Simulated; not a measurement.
# Stack of Ga2Se2 under In2S2, shifted by a third of the diagonal in a perpendicular field, part 2 of 2

Wanted: the out-of-plane response of the stack of Ga2Se2 under In2S2, shifted by a third of the diagonal. A positive field points along +c.

Plane-wave DFT, PBE-D3(BJ), built-in PAW.

So far. Step 2 (Relaxation): The lattice constant a goes from 3.861 to 3.822 Å.

## 3. Single point, field 0, start network

A sawtooth potential applies the field, turning back in the middle of the vacuum. With the dipole correction the typed value is the field outside the slab. The induced dipole is small, so the SCF threshold is tight.

The cell differs from the one that the last finished run ended in (c 56.232 → 31.000 Å).

File input.yaml:

```yaml
crystal:
  lattice:
    - [3.8223617514, 0.0, 0.0]
    - [-1.9111808757, 3.3102623792, 0.0]
    - [0.0, 0.0, 30.9995526704]
  atoms:
    - { symbol: Se, position: [0.3333333333, 0.6666666667, 0.2903267701] }
    - { symbol: Ga, position: [0.0, 0.0, 0.327647379] }
    - { symbol: Ga, position: [0.0, 0.0, 0.4065962903] }
    - { symbol: Se, position: [0.3333333333, 0.6666666667, 0.4437198913] }
    - { symbol: S, position: [0.6666666667, 0.3333333333, 0.5406731323] }
    - { symbol: In, position: [0.3333333333, 0.6666666667, 0.5800381363] }
    - { symbol: In, position: [0.3333333333, 0.6666666667, 0.670194453] }
    - { symbol: S, position: [0.6666666667, 0.3333333333, 0.7096732299] }
kpoints:
  mp_grid: { grid: [12, 12, 1] }
  band_path:
    path: [[0, 0, 0], [0.5, 0, 0], [0.33333333, 0.33333333, 0], [0, 0, 0]]
    npoints: 16
hamiltonian:
  xc: pbe
  dispersion: d3bj
scf:
  occupations: { method: fermi_dirac, width: 0.02585 }
  convergence: { dr2_threshold: 1.0e-10 }
efield:
  axis: 3
  dipole_correction: true
  ramp_position: 0.97
  ramp_width: 0.06
  amplitude: 0
output:
  dos: { projected: true, e_range: [-6, 5] }
  write_potential: true
  write_density: true
  volumetric_format: npy
  elf: true
```

The run is started by

```sh
$ dft run input.yaml --threads 4 --pin off --max-ram 8192MiB --backend cpu --events-out ev --progress --plain --runs-dir out
```

Numbers of over 12 decimals in the logs are rounded to 6 here.

Output:

```text
[...]
Crystal: 8 atoms, lattice volume = 392.238 Å³
Basis set: ecut = 420 eV, 7675 PW (Γ)
Bands: 58, of which v1, the nominal top of the filled ones, is band 48 counted from 1 (47 counted from 0)
Symmetry: 6 space group operations
[...]
k-points: 19 of 144 (time reversal used)
[...]
SCF iter   1: F=—  HF=-31510.439610 eV  |F-HF|=—  |Δ(HF+E_count)|=         —  Δρ=1.56e-3  dr2=7.99e-2  ethr=1.77e-3  p=-0.049 e·Å  D=-2.24e-2 V/Å  ΔV_dip=0.70 eV  dr2_dipole=3.34e-2  V_vac-E_F(+/−)=5.51/4.82 eV  ⟨swp⟩=8.5  Hψ=4856  notcnv=0  defer=5
efield: sawtooth ramp at fractional position 0.9700 (set: `efield.ramp_position`, or a place that a band, a saddle search or an elastic batch's reference lends), width 0.0600; the density the first Hamiltonian is built on has a dipole p = -0.049 e·Å; the dipole correction subtracts the counter field D = -2.24e-2 V/Å, which shifts the + side's vacuum level by +0.70 eV against the − side's; the planar-averaged density in the ramp window peaks in size at 2.0e-5 e/Å³
[...]
SCF iter   2: F=—  HF=-31510.440139 eV  |F-HF|=—  |Δ(HF+E_count)|=   5.29e-4  Δρ=1.81e-3  dr2=1.02e-1  ethr=8.33e-5  p=0.034 e·Å  D=1.56e-2 V/Å  ΔV_dip=-0.48 eV  dr2_dipole=4.15e-2  V_vac-E_F(+/−)=4.66/5.15 eV  ⟨swp⟩=3.2  Hψ=1709  notcnv=0  defer=103
[...]
SCF iter  12: F=-31510.426221 eV  HF=-31510.426221 eV  |F-HF|=1.82e-11  |Δ(HF+E_count)|=  1.93e-10  Δρ=8.29e-8  dr2=4.13e-11  ethr=1.00e-12  p=-0.005 e·Å  D=-2.42e-3 V/Å  ΔV_dip=0.08 eV  dr2_dipole=1.08e-12  V_vac-E_F(+/−)=5.04/4.97 eV  ⟨swp⟩=10.1  Hψ=4356  notcnv=0
SCF 1 converged in 12 iterations: F = -31510.426221 eV  dr2 = 4.13e-11
[...]
NSCF: frozen V_eff on 49 k-points
efield: sawtooth ramp at fractional position 0.9700 (kept from the solve that this one continues, or follows in the run), width 0.0600; the density the first Hamiltonian is built on has a dipole p = -0.005 e·Å; the dipole correction subtracts the counter field D = -2.42e-3 V/Å, which shifts the + side's vacuum level by +0.08 eV against the − side's; the planar-averaged density in the ramp window peaks in size at 1.6e-5 e/Å³
[...]
SCF converged after 12 iterations
Free energy (F): -31510.426221 eV
[...]
Internal energy: -31510.426221 eV  (E = F + TS)
E sigma→0 (E₀):  -31510.426221 eV
Fermi energy:    1.349135 eV
Dipole field:    D = -0.002423 V/Å  (p = -0.005251 e·Å, saw-weighted, corrected)
Work function:   Φ+ = 5.0448 eV   Φ− = 4.9697 eV
Levels:          The Fermi level and band energies are counted from a zero that moves with the ramp; work functions are not
[...]
--- Band table (eV; the first three rows and the last of 19) ---
  k-point 0: bands = [... 44 lower, -0.1996, -0.0621, -0.0621, 0.6202, 1.9360, 2.5558, 3.2701, 3.4567, ... 6 higher]
  k-point 1: bands = [... 44 lower, -0.3097, -0.1599, -0.1551, 0.6963, 2.2977, 2.9085, 3.6857, 3.7994, ... 6 higher]
  k-point 2: bands = [... 44 lower, -0.5817, -0.4045, -0.1163, 0.6564, 2.7958, 3.4040, 3.7737, 4.0858, ... 6 higher]
  k-point 18: bands = [... 44 lower, -1.4708, -1.0817, -1.0248, -0.7203, 2.5674, 3.1622, 3.5313, 3.8060, ... 6 higher]
```

Wall time 22 s (4 threads of Intel Xeon Platinum 8252C at 3.80GHz (Skylake/Cascade Lake), shared host); peak memory 1.4 GiB; 76 s of CPU time.

Numbers from this step:

- gap on the k-mesh: 1.240 eV
- dipole along the normal: -0.005251 e·Å
- gap along the path: 1.229 eV
- smallest direct gap along the path: 1.316 eV
- step between the vacuum levels: 0.07510 eV
- ionisation energy, upper face: 5.687 eV
- electron affinity, upper face: 4.458 eV
- ionisation energy, lower face: 5.612 eV
- gap, the smaller of path and mesh: 1.229 eV

Running mean over a fixed 2.7 Å (it still follows the layers) of the planar mean; the ramp of the sawtooth is left out. The electron's electrostatic potential energy less the Fermi level by z:

| z (Å) | electron's electrostatic potential energy less the Fermi level (eV) |
| --- | --- |
| 3.5 | 4.97 |
| 4.0 | 4.97 |
| 4.5 | 4.97 |
| 5.0 | 4.97 |
| 5.5 | 4.96 |
| 6.0 | 4.93 |
| 6.5 | 4.78 |
| 7.0 | 4.16 |
| 7.5 | 2.83 |
| 8.0 | 1.14 |
| 8.5 | -0.922 |
| 9.0 | -2.65 |
| 9.5 | -3.70 |
| 10.0 | -3.34 |
| 10.5 | -2.48 |
| 11.0 | -1.86 |
| 11.5 | -1.67 |
| 12.0 | -2.16 |
| 12.5 | -2.91 |
| 13.0 | -3.69 |
| 13.5 | -3.38 |
| 14.0 | -1.95 |
| 14.5 | -0.196 |
| 15.0 | 0.811 |
| 15.5 | 0.518 |
| 16.0 | -0.718 |
| 16.5 | -2.87 |
| 17.0 | -5.14 |
| 17.5 | -6.28 |
| 18.0 | -5.54 |
| 18.5 | -4.19 |
| 19.0 | -3.35 |
| 19.5 | -3.24 |
| 20.0 | -3.62 |
| 20.5 | -4.82 |
| 21.0 | -6.02 |
| 21.5 | -5.91 |
| 22.0 | -4.00 |
| 22.5 | -1.53 |
| 23.0 | 0.873 |
| 23.5 | 2.95 |
| 24.0 | 4.43 |
| 24.5 | 4.91 |
| 25.0 | 5.02 |
| 25.5 | 5.04 |
| 26.0 | 5.04 |
| 26.5 | 5.04 |
| 27.0 | 5.04 |
| 27.5 | 5.04 |

The density of states has structure finer than the step of the table below, so its rows give means over 0.2 eV, whole bins alone (the curve runs from -6 to 2.57 eV). Peaks (eV: height): -4.21: 14.1, -3.44: 10.1, -3.35: 10.7, -2.91: 15.0, -2.39: 18.9, -2.17: 9.64, -1.48: 10.1.

Table of density of states by energy, zero at the Fermi level of the run, which the smearing sets inside the gap; means over each step:

energy (eV), density of states (states/eV a cell) and a bar:
```
     -5.8        1.7 #####
     -5.6        1.3 ####
     -5.4        1.2 ###
     -5.2        1.1 ###
     -5.0        1.0 ###
     -4.8        1.2 ###
     -4.6        2.5 #######
     -4.4        2.5 #######
     -4.2        7.2 ####################
     -4.0        5.7 ################
     -3.8        4.9 #############
     -3.6        3.7 ##########
     -3.4        7.7 #####################
     -3.2        7.9 ######################
     -3.0        8.6 ########################
     -2.8        8.2 ######################
     -2.6        6.3 #################
     -2.4       10.9 ##############################
     -2.2        5.9 ################
     -2.0        5.9 ################
     -1.8        4.0 ###########
     -1.6        3.9 ###########
     -1.4        2.7 #######
     -1.2        0.9 ###
     -1.0        0.9 ###
     -0.8        1.2 ###
     -0.6        1.2 ###
     -0.4        0.0 
     -0.2        0.0 
      0.0        0.0 
      0.2        0.0 
      0.4        0.0 
      0.6        0.0 
      0.8        0.1 
      1.0        0.9 ##
      1.2        1.9 #####
      1.4        4.0 ###########
      1.6        5.2 ##############
      1.8        7.4 ####################
      2.0        6.1 #################
      2.2        6.2 #################
      2.4        5.6 ###############
```

Projected DOS per atom over height of the atomic layer and energy from the Fermi level. Layers: Se Ga Ga Se S In In S from below.

Values in states/eV, 22 rows by 8 columns, each cell a mean:
```
0.80 1.19 1.18 0.79 0.16 0.37 0.37 0.14
0.73 1.03 1.00 0.74 0.52 0.89 0.89 0.53
0.30 0.44 0.44 0.30 0.65 0.98 1.01 0.67
0.05 0.06 0.09 0.04 0.38 0.58 0.52 0.37
0.01 0.01 0.01 0.01 0.04 0.04 0.04 0.04
0.00 0.00 0.00 0.00 0.00 0.00 0.00 0.00
0.00 0.00 0.00 0.00 0.00 0.00 0.00 0.00
0.00 0.00 0.00 0.00 0.00 0.00 0.00 0.00
0.38 0.13 0.14 0.40 0.06 0.03 0.02 0.04
0.28 0.14 0.15 0.30 0.02 0.01 0.01 0.01
0.68 0.26 0.29 0.62 0.73 0.30 0.28 0.71
1.07 0.48 0.48 1.08 0.62 0.46 0.45 0.76
2.05 0.46 0.50 1.96 1.16 0.43 0.36 1.11
1.51 0.41 0.42 1.37 1.44 0.29 0.26 1.57
1.22 0.48 0.41 1.04 1.84 0.38 0.48 2.20
0.80 0.35 0.30 0.75 1.48 0.41 0.49 1.55
0.88 0.56 0.52 0.84 0.76 0.34 0.41 0.85
0.48 0.31 0.41 0.85 1.25 0.62 0.45 0.71
0.22 0.14 0.14 0.28 0.42 0.19 0.19 0.35
0.13 0.09 0.09 0.13 0.19 0.10 0.10 0.19
0.15 0.11 0.11 0.15 0.21 0.12 0.13 0.21
0.20 0.16 0.16 0.20 0.30 0.20 0.23 0.32
```
Columns: height of the atomic layer (Å) from 9 to 22.0 (not evenly spaced); rows upwards: energy from the Fermi level (eV) from -5.96 to 2.5.

Electronic bands along the path, in eV, zero at the Fermi level of the run, which the smearing sets inside the gap:

| point | band 45 | band 46 | band 47 | band 48 | band 49 | band 50 | band 51 | band 52 |
| --- | --- | --- | --- | --- | --- | --- | --- | --- |
| Γ | -1.55 | -1.41 | -1.41 | -0.73 | 0.59 | 1.21 | 1.92 | 2.11 |
| halfway | -2.25 | -2.05 | -1.50 | -0.94 | 1.66 | 1.88 | 1.99 | 2.18 |
| M | -2.55 | -2.54 | -2.23 | -2.06 | 0.93 | 1.27 | 1.51 | 1.56 |
| halfway | -2.92 | -2.40 | -2.15 | -2.09 | 1.32 | 1.78 | 2.07 | 2.18 |
| K | -2.82 | -2.43 | -2.37 | -2.07 | 1.22 | 1.81 | 2.18 | 2.46 |
| halfway | -2.63 | -2.58 | -1.51 | -1.04 | 1.95 | 2.24 | 2.56 | 2.59 |
| Γ | -1.55 | -1.41 | -1.41 | -0.73 | 0.59 | 1.21 | 1.92 | 2.11 |

Electrostatic potential energy in the ca plane at fractional y = 0.667, with atoms of Se and In within 0.2 Å of it. With pseudopotentials it is smooth inside the atoms' cores, unlike the true potential.

Ten even steps from '0' (-18 eV) to '9' (6 eV), each cell a mean:
```
99999999999999999999887667888766788999998877
99999999999999999999987666788766788999998777
99999999999999999999887767888776788999999877
99999999999999999997666778898887766789999887
99999999999999999973001588999987300158999875
99999999999999999840330279999985023127999861
99999999999999999831452179999984045217999860
99999999999999999850220279999985023028999861
99999999999999999974102688999887410268999875
99999999999999999998767778888877766789999887
```
Columns run along c (16.0 Å, from fractional 0.05 to 0.57 of the cell; values clipped at the 3rd and 97th percentile), rows up along a (3.8 Å). Atoms in or near the plane, at fractional coordinates: Se at (0.29, 0.33), Se at (0.44, 0.33).

ELF in the ca plane at fractional y = 0.667, with atoms of Se and In within 0.2 Å of it. It is the smooth field of the valence electrons, not physical close to the nuclei.

Ten even steps from '0' (0.00) to '9' (0.88), each cell a mean:
```
00000000000000000012333323344322333210036777
00000000000000000000112223455322221000047887
00000000000000000123344323344323444310026777
00000000000000013577787642222235788763013554
00000000000000136899888863100247888997201222
00000000000001258999647863000257854899400112
00000000000001358998415763100257722799500012
00000000000001257999657863100257865899400112
00000000000000136899888753101247888986101222
00000000000000012467777542222235677752013565
```
Columns run along c (16.0 Å, from fractional 0.05 to 0.57 of the cell), rows up along a (3.8 Å). Atoms in or near the plane, at fractional coordinates: Se at (0.29, 0.33), Se at (0.44, 0.33).

Valence density in the ca plane at fractional y = 0.667, with atoms of Se and In within 0.2 Å of it. It is the smooth field of the valence electrons, not physical close to the nuclei.

Ten steps, logarithmic in the rise over the least value, from '0' (0 e/Å³) to '9' (33 e/Å³), each cell a mean:
```
00000001000000010000000001111000000000011100
00000000100000010000000001111000000000011110
00000001000000001000000001111000000000011100
00011111000000011111000000111111000011111000
00123321100000012332100000012332101134321000
00147852100000013786210000025664211356631000
00259963100000014897310000025775211367641000
00136752100000013675210000024664211356531000
00122321100000012232100000012332101123311000
00001111000000011111000000111110000011111000
```
Columns run along c (16.0 Å, from fractional 0.23 to 0.75 of the cell), rows up along a (3.8 Å). Atoms in or near the plane, at fractional coordinates: Se at (0.29, 0.33), Se at (0.44, 0.33), In at (0.58, 0.33), In at (0.67, 0.33).

The gap is 1.23 eV, with the valence edge 5.69 eV and the conduction edge 4.46 eV under the upper vacuum level.

## 4. Single point, field 0.1 V/Å

input.yaml, as its differences from that of step 3:

```diff
@@ -28,7 +28,6 @@
   dipole_correction: true
-  ramp_position: 0.97
-  ramp_width: 0.06
-  amplitude: 0
+  ramp_position: 0.9597
+  ramp_width: 0.0758
+  amplitude: 0.1
 output:
-  dos: { projected: true, e_range: [-6, 5] }
   write_potential: true
@@ -36,2 +35 @@
   volumetric_format: npy
-  elf: true
```

Output:

```text
[...]
Crystal: 8 atoms, lattice volume = 392.238 Å³
Basis set: ecut = 420 eV, 7675 PW (Γ)
Bands: 58, of which v1, the nominal top of the filled ones, is band 48 counted from 1 (47 counted from 0)
Symmetry: 6 space group operations
[...]
k-points: 19 of 144 (time reversal used)
[...]
k-point 0: bands = [... 44 lower, -0.2535, -0.1229, -0.1229, 0.5875, 1.9507, 2.5359, 3.2138, 3.5088, ... 6 higher]
  k-point 1: bands = [... 44 lower, -0.3637, -0.2197, -0.1306, 0.6581, 2.3340, 2.8676, 3.6302, 3.8514, ... 6 higher]
  k-point 2: bands = [... 44 lower, -0.6349, -0.4622, -0.0783, 0.6123, 2.8470, 3.3474, 3.7185, 4.1398, ... 6 higher]
  k-point 18: bands = [... 44 lower, -1.4115, -1.0989, -1.0827, -0.7171, 2.6201, 3.1067, 3.5860, 3.7539, ... 6 higher]
[key lines of the parts left out:]
SCF converged after 16 iterations
Free energy (F): -31510.430482 eV
Fermi energy:    1.336149 eV
Dipole field:    D = 0.041729 V/Å  (p = 0.090455 e·Å, saw-weighted, corrected)
```

Run time: 20 s. Hardware: 4 threads; peak memory 1.2 GiB; 79 s of CPU time.

The dipole is 0.0905 e·Å, 0.0957 e·Å from its value without field, and the gap 1.284 eV.

## 5. Atoms held, field -0.1 V/Å

input.yaml, as its differences from that of step 4:

```diff
@@ -30,3 +30,3 @@
   ramp_width: 0.0758
-  amplitude: 0.1
+  amplitude: -0.1
 output:
```

Output:

```text
[...]
Crystal: 8 atoms, lattice volume = 392.238 Å³
Basis set: ecut = 420 eV, 7675 PW (Γ)
Bands: 58, of which v1, the nominal top of the filled ones, is band 48 counted from 1 (47 counted from 0)
Symmetry: 6 space group operations
[...]
k-points: 19 of 144 (time reversal used)
[...]
k-point 0: bands = [... 44 lower, -0.1499, 0.0012, 0.0012, 0.6544, 1.9143, 2.5819, 3.3235, 3.4079, ... 6 higher]
  k-point 1: bands = [... 44 lower, -0.2596, -0.1782, -0.0976, 0.7364, 2.2568, 2.9524, 3.7225, 3.7665, ... 6 higher]
  k-point 2: bands = [... 44 lower, -0.5314, -0.3442, -0.1558, 0.7024, 2.7432, 3.4590, 3.8280, 4.0331, ... 6 higher]
  k-point 18: bands = [... 44 lower, -1.5268, -1.0776, -0.9680, -0.7071, 2.5144, 3.2156, 3.4768, 3.8567, ... 6 higher]
[key lines of the parts left out:]
SCF converged after 15 iterations
Free energy (F): -31510.431536 eV
Fermi energy:    1.359648 eV
Dipole field:    D = -0.046628 V/Å  (p = -0.101073 e·Å, saw-weighted, corrected)
```

Wall time 20 s (4 threads); peak memory 1.2 GiB; 76 s of CPU time.

The dipole is -0.101 e·Å, -0.0958 e·Å from its value without field, and the gap 1.165 eV.

## 6. Response, atoms held

This step: plane-wave DFT, PBE-D3(BJ), built-in PAW; response to a field along the normal, atoms held.

The dipoles give the slope, and the difference of two potentials shows where the field is screened.

This step gave:

* equivalent conductor thickness p/(ε₀AE): 13.70 Å
* distance between the outer atoms: 13.00 Å

The dipole of the cell by applied field:

| applied field (V/Å) | dipole of the cell (e·Å) |
| --- | --- |
| -0.1000 | -0.101 |
| 0.0000 | -0.00525 |
| 0.1000 | 0.0905 |

Local field over the applied field, running mean. From the potentials at -0.1 and 0.1 V/Å; running mean over 2.8 Å. The local field over applied field by z:

| z (Å) | local field over applied field |
| --- | --- |
| 5 | 0.994 |
| 6 | 0.955 |
| 7 | 0.775 |
| 8 | 0.459 |
| 9 | 0.171 |
| 10 | 0.0719 |
| 11 | 0.0891 |
| 12 | 0.0804 |
| 13 | 0.0750 |
| 14 | 0.166 |
| 15 | 0.269 |
| 16 | 0.248 |
| 17 | 0.128 |
| 18 | 0.0712 |
| 19 | 0.0888 |
| 20 | 0.0809 |
| 21 | 0.0856 |
| 22 | 0.210 |
| 23 | 0.510 |
| 24 | 0.816 |
| 25 | 0.969 |
| 26 | 0.996 |

The induced electron density oscillates, so the rows of the table below give means over windows of 1 Å about each position, cut where the curve ends. Its maxima inside the range that stand out by 2 % of the span (Å: e/Å³ per V/Å): 8.0: 0.00349, 10.9: 6.0e-4, 12.5: 0.00117, 16.1: 0.00228, 18.9: 8.6e-4, 20.8: 0.00109. Its minima: 10.2: -0.0013, 11.8: -5.7e-4, 14.6: -0.00217, 18.1: -9.9e-4, 19.8: -9.1e-4, 23.0: -0.00359.

Electrons, planar mean, per unit field. Induced electron density against z; means over each step:

z (Å), induced electron density (e/Å³ per V/Å) and a bar from the least value:
```
        5    0.00003 ###############
        6    0.00021 ################
        7    0.00131 ######################
        8    0.00299 ##############################
        9    0.00094 ####################
       10   -0.00065 ############
       11    0.00024 ################
       12   -0.00001 ###############
       13    0.00034 #################
       14   -0.00116 #########
       15   -0.00115 ##########
       16    0.00180 ########################
       17    0.00050 ##################
       18   -0.00059 ############
       19    0.00044 #################
       20   -0.00039 #############
       21    0.00050 ##################
       22   -0.00109 ##########
       23   -0.00307 
       24   -0.00103 ##########
       25   -0.00014 ###############
       26   -0.00001 ###############
```

The smaller of the gaps on the path and on the k-mesh, counted as 0 under 0.03 eV. Table of gap by applied field:

| applied field (V/Å) | gap (eV) |
| --- | --- |
| -0.1000 | 1.17 |
| 0.0000 | 1.23 |
| 0.1000 | 1.28 |

By hand: between -0.1 and 0.1 V/Å the dipole changes by 0.1915 e·Å, a slope of 0.9576 e·Å²/V. A perfect conductor of thickness t has p = ε₀AEt, so t = 180.95 × 0.9576 / 12.653 = 13.70 Å (e/ε₀ = 180.95 V·Å, A in Å²).

The induced dipole is that of a conductor 13.70 Å thick.

## 7. Results

```yaml
gap_without_field: 1.23 eV
ionisation_energy_upper_face: 5.69 eV
electron_affinity_upper_face: 4.46 eV
step_between_the_vacuum_levels: 0.0751 eV
equivalent_conductor_thickness_atoms_held: 13.7 Å
```

In words: The induced dipole equals that of a perfect conductor 13.70 Å thick, while the outer atoms lie 13.00 Å apart; an out-of-plane ε follows only once a thickness t is chosen, by 1 − 1/ε = 13.70 Å / t. The two faces differ: the vacuum level above lies 0.08 eV higher than the one below. The gap goes from 1.23 eV to 1.17 eV at -0.1 V/Å. With the field reversed the gap is 1.28 eV at 0.1 V/Å. Semilocal functionals give gaps that are too small, and excitons are not included. Spin-orbit coupling is left out, which matters for the bands of elements this heavy.

[Logs are printed without paths, hosts, clocks, repeated set-up lines and the standing remarks that a program may print on its own settings, such as how far it seeks lower states.]

[Hosts, paths, dates, database ids (printed as entryN), source tags and the programs' standing remarks are cut or masked in the printed files.]

[Maps of the electrostatic potential energy from the program leave out the sawtooth potential of an applied field or a dipole correction, so their vacuum need not be flat; planar profiles and work functions include it.]
